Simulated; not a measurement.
# NiS2 (pentagonal sheet): band gap by G0W0 on PBE

Wanted: the gap of NiS2 (pentagonal sheet) with a many-body correction, and the time that it takes.

Main program and level: unnamed code; PBE, then G0W0 on it, plane waves, PAW.

In doubt: one-shot GW on d or f shells is unsure (step 3), so the values of those runs are not to be relied on.

## 1. The structure

The cell holds 6 atoms: 2 Ni and 4 S. Its edges and angles: a = 5.219 Å, b = 5.330 Å, c = 25.500 Å, α = 90.0°, β = 90.0°, γ = 90.0°. Vacuum lies along c.

The structure was relaxed with PBE. The runs that relaxed it are not among those shown. The default PAW set here is soft_2. Its files were made with PBE. The Coulomb interaction is cut off across the vacuum.

## 2. The PBE band structure

Levels along a band path and on the mesh show where this functional puts the band edges.

This step: DFT, PBE, plane waves, PAW.

The input, input.yaml:

```yaml
crystal:
  lattice:
    - [5.2194619928, 0.0, 0.0]
    - [0.0, 5.3295523512, 0.0]
    - [0.0, 0.0, 25.5]
  atoms:
    - { symbol: Ni, position: [0.0, 0.0, 0.5] }
    - { symbol: Ni, position: [0.5, 0.5, 0.5] }
    - { symbol: S, position: [0.1173714194, 0.3756028485, 0.4774467022] }
    - { symbol: S, position: [0.8826285806, 0.6243971515, 0.5225532978] }
    - { symbol: S, position: [0.3826285806, 0.8756028485, 0.4774467022] }
    - { symbol: S, position: [0.6173714194, 0.1243971515, 0.5225532978] }
  periodic: [true, true, false]
kpoints:
  mp_grid: { grid: [4, 4, 1] }
  band_path:
    path: [[0, 0, 0], [0.5, 0, 0], [0.5, 0.5, 0], [0, 0.5, 0], [0, 0, 0]]
    npoints: 10
hamiltonian:
  xc: pbe
scf:
  occupations: { method: fermi_dirac, width: 0.02 }
  n_extra_bands: 6
output:
  eigenvalues: true
  write_density: true
  write_potential: true
  elf: true
  volumetric_format: npy
```

Run with:

```bash
> dft run input.yaml --threads 8 --pin off --max-ram 17510MiB --backend cpu --events-out ev --progress --plain --runs-dir out
```

Numbers of over 12 decimals in the logs are rounded to 6 here.

What it wrote:

```text
scf.n_extra_bands = 6 over 30 filled bands (N_el = 60.0): the run solves 36 bands
Engine: dft, x86_64-unknown-linux-gnu
Pseudopotentials: kind: paw
Pseudopotential: Ni, paw, valence charge 18, recommended cutoff 420 eV (normal), Ni.paw
Pseudopotential: S, paw, valence charge 6, recommended cutoff 420 eV (normal), S.paw
Functional definition: PBE
  parameter kappa = 0.804
  parameter beta = 0.066725
  exchange = pbe_x(kappa = kappa, mu = beta*pi^2/3)
  correlation = pbe_c(beta = beta)
Crystal: 6 atoms, lattice volume = 709.344 Å³
Basis set: ecut = 420 eV, 13853 PW (Γ)
Bands: 36, of which v1, the nominal top of the filled ones, is band 30 counted from 1 (29 counted from 0)
Symmetry: 4 space group operations
Space group: P21/c (ITA 14), of the structure as read, at distance tolerance 8.9e-5 Å
k-points: 9 of 16
Non-local potential: Ni, projectors of the file, l = 0: 3, l = 1: 2, l = 2: 3, l = 3: 1
Non-local potential: S, projectors of the file, l = 0: 2, l = 1: 2, l = 2: 2
PAW form: soft (Blöchl's): semilocal exchange-correlation on the pseudo side does not see the compensation charge
PAW one-centre angular grid: Ni, 590 points (default); XC on 64 Gauss nodes
PAW one-centre angular grid: S, 110 points (default); XC on 64 Gauss nodes
Initial density: superposition of atomic densities (neutral atoms: chi_scale 0, normalization atom), corrected by the library's trained network
Initial wavefunctions: pseudopotential atomic-orbital guess
Functional: x = pbe(κ = 0.804, μ = 0.219515), c = pbe(β = 0.066725)
SCF iter   1: F=—  HF=-15289.252359 eV  |F-HF|=—  |Δ(HF+E_count)|=         —  Δρ=2.95e-3  dr2=2.14e-2  ethr=1.77e-3  ⟨swp⟩=16.4  Hψ=2356  notcnv=0
preconditioner: auto → Resta (q_TF=auto, 1.808 Å⁻¹)  ε∞=2.5  [insulator: Δε(μ)=0.886 eV  Ē_g=7.581 eV  σ=0.020 eV  W_gap=1.00  n_scr=78 (ndim 8)  ℏωp=9.2 eV  f_vac=0.809  D(μ)=0.00/eV (n_scr^D=0)  ε∞_Penn≈2.5  vacuum switching on, ρ_ref=4.2e-3 e/Å³]
SCF iter   2: F=—  HF=-15289.249771 eV  |F-HF|=—  |Δ(HF+E_count)|=   2.59e-3  Δρ=2.47e-3  dr2=2.28e-2  ethr=3.57e-5  ⟨swp⟩=3.9  Hψ=899  notcnv=0  defer=16
SCF iter   3: F=—  HF=-15289.256955 eV  |F-HF|=—  |Δ(HF+E_count)|=   7.18e-3  Δρ=4.03e-3  dr2=8.78e-2  ethr=3.57e-5  ⟨swp⟩=3.2  Hψ=657  notcnv=0  defer=16  recentre
SCF iter   4: F=—  HF=-15289.247286 eV  |F-HF|=—  |Δ(HF+E_count)|=   9.67e-3  Δρ=2.00e-4  dr2=1.95e-4  ethr=3.57e-5  ⟨swp⟩=3.6  Hψ=703  notcnv=0  defer=16
SCF iter   5: F=—  HF=-15289.247446 eV  |F-HF|=—  |Δ(HF+E_count)|=   1.60e-4  Δρ=1.50e-4  dr2=9.11e-5  ethr=3.24e-7  ⟨swp⟩=3.2  Hψ=743  notcnv=0  defer=16
SCF iter   6: F=—  HF=-15289.247485 eV  |F-HF|=—  |Δ(HF+E_count)|=   3.87e-5  Δρ=1.87e-5  dr2=1.86e-6  ethr=1.52e-7  ⟨swp⟩=2.8  Hψ=534  notcnv=0  defer=16
SCF iter   7: F=—  HF=-15289.247487 eV  |F-HF|=—  |Δ(HF+E_count)|=   1.99e-6  Δρ=5.32e-6  dr2=1.58e-7  ethr=3.10e-9  ⟨swp⟩=3.0  Hψ=693  notcnv=0  defer=16
SCF iter   8: F=-15289.247487 eV  HF=-15289.247487 eV  |F-HF|=9.38e-9  |Δ(HF+E_count)|=   1.72e-7  Δρ=2.32e-6  dr2=1.68e-8  ethr=1.67e-10  ⟨swp⟩=12.3  Hψ=1192  notcnv=0
SCF 1 converged in 8 iterations: F = -15289.247487 eV  dr2 = 1.68e-8
  greatest PAW one-centre occupation: 1.001 electrons in one spin orbital (limit 2), on the Ni atom at site 1 (counted from 0), in its partial waves of l = 1
NSCF: frozen V_eff on 41 k-points
WARN: The output density's exchange-correlation potential varies sharply where the density is thin. Do not read a vacuum level from v_tot or v_xc, or from such a field of the output density. On a cell that repeats whose density bears no net charge and no dipole along the vacuum's axis use v_es (v_loc + v_h of the components); under efield.dipole_correction with no amplitude use v_es + v_field, which holds any externa [...]
SCF converged after 8 iterations
Free energy (F): -15289.247487 eV
Harris-Foulkes:  -15289.247487 eV  (|F-HF|=9.38e-9)
Internal energy: -15289.247487 eV  (E = F + TS)
E sigma→0 (E₀):  -15289.247487 eV
Fermi energy:    -4.884059 eV
--- Per-component energies (eV) ---
  E_band       = -1697.520384
  E_kinetic    = 994.381242
  E_local      = -76550.878006  (includes V_loc(G=0)·N_el)
  E_nonlocal   = 1388.709717
  E_hartree    = 37056.903409
  E_xc         = -556.464477
  E_vxc        = -566.285904  (∫ρ·V_xc dr)
  E_paw        = -5664.269022  (= ΣΔE_a)
  E_vpaw       = -1077.238823  (= ΣTr[D̂ρ^β])
  E_aug_tail   = 0.001024  (compensation charges beyond the density's cutoff)
  E_ewald      = 28042.368627
  E_smearing   = -0.000000  (= −TS)
  E_closure    = -0.000000  (closes the sum)
  Σ components = -15289.247487   (vs F -15289.247487, Δ=0.00e0)
--- Band table (eV; the first three rows and the last of 9) ---
  k-point 0: bands = [... 26 lower, -6.1554, -5.8642, -5.7567, -5.2848, -4.0046, -3.1335, -2.7260, -2.5533, ... 2 higher]
  k-point 1: bands = [... 26 lower, -6.1585, -5.9126, -5.8049, -5.4060, -4.0981, -3.7400, -3.2140, -2.3699, ... 2 higher]
  k-point 2: bands = [... 26 lower, -6.0164, -6.0164, -5.6970, -5.6970, -4.0238, -4.0238, -3.1616, -3.1616, ... 2 higher]
  k-point 8: bands = [... 26 lower, -6.3202, -6.3202, -6.0404, -6.0404, -4.4709, -4.4709, -2.1981, -2.1981, ... 2 higher]
```

It took 5 s on 8 threads of Intel Xeon 6975P-C (Granite Rapids), shared host; peak memory 1.6 GiB; 32 s of CPU time.

Numbers from this step:

| Property | Result |
| --- | --- |
| filled bands | 30 |
| gap | 0.8139 eV |
| valence top at | Γ |
| conduction bottom at | S |
| least direct gap | 1.214 eV |
| cell height | 25.5 Å |
| thickness between outer atoms | 1.150 Å |
| ionisation potential (top face) | 5.285 eV |
| electron affinity (top face) | 4.471 eV |

Over mesh and path the gap is 0.814 eV, from k = Γ to k = (0.500, 0.500, 0.000). The least direct gap found is 1.214 eV, at k = (0.300, 0.000, 0.000). The program's warnings for this run: xc potential rough in thin density.

The electronic bands at the labelled points (eV, zero at the top of the highest nominally filled band):

```csv
point,band 27,band 28,band 29,band 30,band 31,band 32,band 33,band 34
Γ,-0.87,-0.58,-0.47,0.00,1.28,2.15,2.56,2.73
halfway,-0.90,-0.59,-0.57,-0.07,1.16,1.94,2.43,2.49
X,-0.80,-0.80,-0.25,-0.25,1.30,1.30,2.51,2.51
halfway,-0.81,-0.81,-0.49,-0.49,1.20,1.20,2.73,2.73
S,-1.04,-1.04,-0.76,-0.76,0.81,0.81,3.09,3.09
halfway,-0.73,-0.73,-0.67,-0.67,1.00,1.00,2.63,2.63
Y,-0.73,-0.73,-0.41,-0.41,1.26,1.26,2.12,2.12
halfway,-0.87,-0.63,-0.52,-0.12,1.19,1.54,2.07,2.91
Γ,-0.87,-0.58,-0.47,0.00,1.28,2.15,2.56,2.73
```

Electrostatic potential energy in the ca plane at fractional y = 0.000, with atoms of Ni within 0.2 Å of it. With pseudopotentials it is smooth inside the atoms' cores, unlike the true potential.

Values in eV, 8 rows by 16 columns, each cell a mean:
```
  0   0   0   0   0   0  -1 -10 -29 -10  -1   0   0   0   0   0
  0   0   0   0   0   0   0  -3 -12  -6  -1   0   0   0   0   0
  0   0   0   0   0   0   0  -2 -16 -18  -1   0   0   0   0   0
  0   0   0   0   0   0   0  -7 -17 -16  -1   0   0   0   0   0
  0   0   0   0   0   0  -1 -19 -18  -4   0   0   0   0   0   0
  0   0   0   0   0   0  -1 -14 -13  -2   0   0   0   0   0   0
  0   0   0   0   0   0  -1  -6 -17  -4   0   0   0   0   0   0
  0   0   0   0   0   0  -1 -12 -30 -12  -1   0   0   0   0   0
```
Columns run along c (16.0 Å, from fractional 0.17 to 0.80 of the cell; values clipped at the 3rd and 97th percentile), rows up along a (5.2 Å). Atoms in or near the plane, at fractional coordinates: Ni at (0.50, 0.00).

Valence density in the ca plane at fractional y = 0.000, with atoms of Ni within 0.2 Å of it. It is the smooth field of the valence electrons, not physical close to the nuclei.

Ten steps, logarithmic in the rise over the least value, from '0' (0 e/Å³) to '9' (45 e/Å³), each cell a mean:
```
00000000000000000000137862000000000000000000
00000000000000000000013431000000000000000000
00000000000000000000001111000000000000000000
00000000000000000000001121100000000000000000
00000000000000000000001122110000000000000000
00000000000000000000011222110000000000000000
00000000000000000000112222100000000000000000
00000000000000000001122211000000000000000000
00000000000000000001222110000000000000000000
00000000000000000001122110000000000000000000
00000000000000000000111100000000000000000000
00000000000000000000012210000000000000000000
00000000000000000000025652000000000000000000
00000000000000000000148973000000000000000000
```
Columns run along c (16.0 Å, from fractional 0.17 to 0.80 of the cell), rows up along a (5.2 Å). Atoms in or near the plane, at fractional coordinates: Ni at (0.50, 0.00).

## 3. The quasiparticle correction

G0W0 replaces the xc potential by a self-energy built once from the orbitals of the start. Levels are corrected in the window of bands that the input names, at points of the mesh.

This step: G0W0 on PBE, plane waves, PAW.

input.yaml, the sections that differ from step 2:

```yaml
kpoints:
  mp_grid: { grid: [4, 4, 1] }
scf:
  occupations: { method: fixed }
  convergence: { dr2_threshold: 1.0e-10 }
gw:
  n_empty_bands: 844
  ecut_chi: 65.0
  qp_bands: [v2, c2]
  qp_kpoints: band_edges
  screening: { model: contour_deformation }
# crystal, hamiltonian: as in step 2
# output: removed
```

What it wrote:

```text
[...]
Crystal: 6 atoms, lattice volume = 709.344 Å³
Basis set: ecut = 420 eV, 13853 PW (Γ)
Bands: 36, of which v1, the nominal top of the filled ones, is band 30 counted from 1 (29 counted from 0)
Symmetry: 4 space group operations
[...]
k-points: 9 of 16
[...]
SCF iter   1: F=—  HF=-15289.251888 eV  |F-HF|=—  |Δ(HF+E_count)|=         —  Δρ=2.93e-3  dr2=2.09e-2  ethr=1.77e-3  ⟨swp⟩=7.7  Hψ=1592  notcnv=0  defer=36
[...]
SCF iter  11: F=-15289.247487 eV  HF=-15289.247487 eV  |F-HF|=2.18e-11  |Δ(HF+E_count)|=  4.73e-11  Δρ=3.19e-8  dr2=6.13e-12  ethr=1.00e-12  ⟨swp⟩=20.0  Hψ=1703  notcnv=0
SCF 1 converged in 11 iterations: F = -15289.247487 eV  dr2 = 6.13e-12
[...]
NSCF: frozen V_eff on 9 k-points
G₀W₀ screening: q 1/9
[... further progress lines ...]
SCF converged after 11 iterations
Free energy (F): -15289.247487 eV
[...]
Internal energy: -15289.247487 eV  (E = F + TS)
E sigma→0 (E₀):  -15289.247487 eV
Fermi energy:    -5.284783 eV
[...]
--- Band table (eV; the first three rows and the last of 9) ---
  k-point 0: bands = [... 26 lower, -6.1554, -5.8641, -5.7567, -5.2848, -4.0045, -3.1334, -2.7259, -2.5533, ... 2 higher]
  k-point 1: bands = [... 26 lower, -6.1584, -5.9126, -5.8048, -5.4059, -4.0980, -3.7400, -3.2140, -2.3699, ... 2 higher]
  k-point 2: bands = [... 26 lower, -6.0164, -6.0164, -5.6969, -5.6969, -4.0237, -4.0237, -3.1616, -3.1616, ... 2 higher]
  k-point 8: bands = [... 26 lower, -6.3202, -6.3202, -6.0403, -6.0403, -4.4709, -4.4709, -2.1981, -2.1981, ... 2 higher]
--- G₀W₀: contour deformation, 7 samples at zero and on the imaginary axis and 1 off it, 16 q-points, 844 empty bands' worth ---
  eigenvalues of the whole cell's RPA ε∞ on this k-mesh (on a slab, of 1 + 4πα/V) = 1.1134, 3.3831, 3.4507; static W/v taken at q = 0 is 0.526296
  gw.qp_kpoints: band_edges: 9 of 9 stored k-points solved, in 1 pass; an edge of the gap read off the rows below is read off those points alone
  `?` marks the rows in doubt; gw_qp.tsv's column doubts and the gw_qp event give each row's grounds
    ik  band        ε_KS         Σx   Σc(E_QP)       V_xc       Z   E_QP_lin       E_QP  E_QP is
     0    29     -5.7567   -38.2977     6.3488   -31.9133  0.5969    -5.7924    -5.7923  root ?
     0    30     -5.2848   -33.9057     5.6104   -28.1382  0.6146    -5.4434    -5.4419  root
     0    31     -4.0045   -24.5155    -1.9175   -27.2126  0.6326    -3.1732    -3.2248  root
     0    32     -3.1334   -10.1201    -4.0940   -14.9342  0.6683    -2.3726    -2.4133  root
     1    29     -5.8048   -37.2351     6.5059   -30.6481  0.5936    -5.8863    -5.8859  root ?
     1    30     -5.4059   -32.3130     5.3213   -26.8254  0.6169    -5.5741    -5.5723  root
     1    31     -4.0980   -23.4901    -2.2603   -26.5762  0.6412    -3.2157    -3.2721  root
     1    32     -3.7400   -17.8137    -2.8521   -21.4168  0.6604    -2.9428    -2.9889  root
     2    29     -5.6969   -31.4312     5.0132   -26.2708  0.6200    -5.8455    -5.8441  root
     2    30     -5.6969   -31.4312     5.0132   -26.2708  0.6200    -5.8455    -5.8441  root
     2    31     -4.0237   -20.3896    -2.9765   -24.2150  0.6500    -3.1120    -3.1748  root
     2    32     -4.0237   -20.3896    -2.9765   -24.2150  0.6500    -3.1120    -3.1748  root
     3    29     -5.8548   -36.2102     6.0792   -30.0739  0.5965    -5.9121    -5.9119  root ?
     3    30     -5.3507   -31.4955     5.0976   -26.2225  0.6217    -5.5281    -5.5261  root
     3    31     -4.1242   -22.0522    -2.3405   -25.1955  0.6459    -3.2691    -3.3213  root
     3    32     -3.3482   -16.3048    -3.3707   -20.4334  0.6476    -2.5352    -2.5904  root
     4    29     -5.8999   -38.7048     7.5610   -31.0144  0.5747    -6.0306    -6.0292  root ?
     4    30     -5.5576   -31.3261     5.1497   -26.0047  0.6169    -5.7313    -5.7293  root
     4    31     -4.0420   -22.0063    -2.7013   -25.5578  0.6427    -3.1291    -3.1919  root
     4    32     -3.8877   -19.8656    -2.7267   -23.3887  0.6543    -3.0360    -3.0913  root
     5    29     -5.9591   -36.3975     6.6020   -29.6931  0.5855    -6.0624    -6.0615  root ?
     5    30     -5.9591   -36.3975     6.6020   -29.6931  0.5855    -6.0624    -6.0615  root ?
     5    31     -4.2807   -22.4257    -2.4884   -25.7927  0.6512    -3.3450    -3.4021  root
     5    32     -4.2807   -22.4257    -2.4884   -25.7927  0.6512    -3.3450    -3.4021  root
     6    29     -5.5387   -32.7308     5.2811   -27.3088  0.6194    -5.6809    -5.6796  root
     6    30     -5.5387   -32.7308     5.2811   -27.3088  0.6194    -5.6809    -5.6796  root
     6    31     -3.9805   -19.2317    -2.9676   -23.0315  0.6528    -3.0918    -3.1483  root
     6    32     -3.9805   -19.2317    -2.9676   -23.0315  0.6528    -3.0918    -3.1483  root
     7    29     -5.7797   -32.7725     5.4909   -27.1437  0.6096    -5.9190    -5.9176  root
     7    30     -5.7797   -32.7725     5.4909   -27.1437  0.6096    -5.9190    -5.9176  root
     7    31     -4.0814   -22.2271    -2.8492   -25.9740  0.6443    -3.1125    -3.1836  root
     7    32     -4.0814   -22.2271    -2.8492   -25.9740  0.6443    -3.1125    -3.1836  root
     8    29     -6.0403   -39.3230     7.7345   -31.4926  0.5627    -6.1369    -6.1362  root ?
     8    30     -6.0403   -39.3230     7.7345   -31.4926  0.5627    -6.1369    -6.1362  root ?
     8    31     -4.4709   -26.1091    -2.0091   -29.0753  0.6431    -3.4536    -3.5138  root
     8    32     -4.4709   -26.1091    -2.0091   -29.0753  0.6431    -3.4536    -3.5138  root
```

Wall time 4.3 min (8 threads); peak memory 13 GiB; 29 min of CPU time.

Numbers from this step:

| Quantity | Value |
| --- | --- |
| bands summed | 874 |
| plane waves in the screening matrix | 853 |
| q-points in the mesh | 16 |
| G0W0 gap over the corrected points | 1.928 eV |
| k of the valence top | 0, 0, 0 |
| k of the conduction bottom | -0.5, -0.5, 0 |
| starting gap on the mesh | 0.8139 eV |
| Z at the valence top | 0.6146 |
| Z at the conduction bottom | 0.6431 |
| least direct G0W0 gap over the corrected points | 2.205 eV |

Over all 9 irreducible mesh points the G0W0 gap is 1.928 eV, from k = Γ to k = (-0.500, -0.500, 0.000). The PBE gap of this run on the mesh is 0.814 eV. The two states that bound the G0W0 gap lie that far apart at the start, so the correction of the gap is 1.928 − 0.814 = +1.114 eV. The program marks 8 of the 36 corrected levels as in doubt (Z under floor), neither edge state among them.

Labels follow the order of the start: v1 is the top filled band, c1 the lowest empty one; levels that stay degenerate share a row, the window can cut a multiplet, doubted levels are not marked in this list, bands outside the window were not corrected, and the list may be a part of the corrected levels. The levels before and after the correction (eV, zero at the valence-band top of each column):

```csv
,conduction bottom,valence top
Kohn-Sham,0.81,0.00
G0W0,1.93,0.00
```

```csv
,level,occupation,energy (eV)
Kohn-Sham,Γ v2,2,-0.472
Kohn-Sham,Γ v1,2,0.000
Kohn-Sham,Γ c1,0,1.280
Kohn-Sham,Γ c2,0,2.151
Kohn-Sham,(-0.5 -0.5 0) v2-v1,2,-0.756
Kohn-Sham,(-0.5 -0.5 0) c1-c2,0,0.814
G0W0,Γ v2,2,-0.350
G0W0,Γ v1,2,0.000
G0W0,Γ c1,0,2.217
G0W0,Γ c2,0,3.029
G0W0,(-0.5 -0.5 0) v2-v1,2,-0.694
G0W0,(-0.5 -0.5 0) c1-c2,0,1.928
```

The parts of the quasiparticle energy for the two states that bound the G0W0 gap, in eV on the run's own scale (QP = start + Σx + Σc − Vxc, with Σc at the quasiparticle energy):

```csv
edge,k,band,start,Σx,Σc,Vxc,Z,QP
valence top,Γ,30,−5.285,−33.906,5.610,−28.138,0.615,−5.442
conduction bottom,"(-0.500, -0.500, 0.000)",31,−4.471,−26.109,−2.009,−29.075,0.643,−3.514
```

(Continued in part 2 of 2.)

[Paths, hosts, dates, memory and timing lines, banners, echoed tables and standing remarks are left out of the program output.]

[Logs are printed without paths, hosts, clocks, repeated set-up lines and the standing remarks that a program may print on its own settings, such as how far it seeks lower states.]

[Runs of the session that timed out or met a known fault of the program may be left out.]

[Cells called generated may have been cut or substituted from an entry of the Crystallography Open Database or the Materials Project.]

[Hosts, paths, dates, database ids (printed as entryN), source tags and the programs' standing remarks are cut or masked in the printed files.]
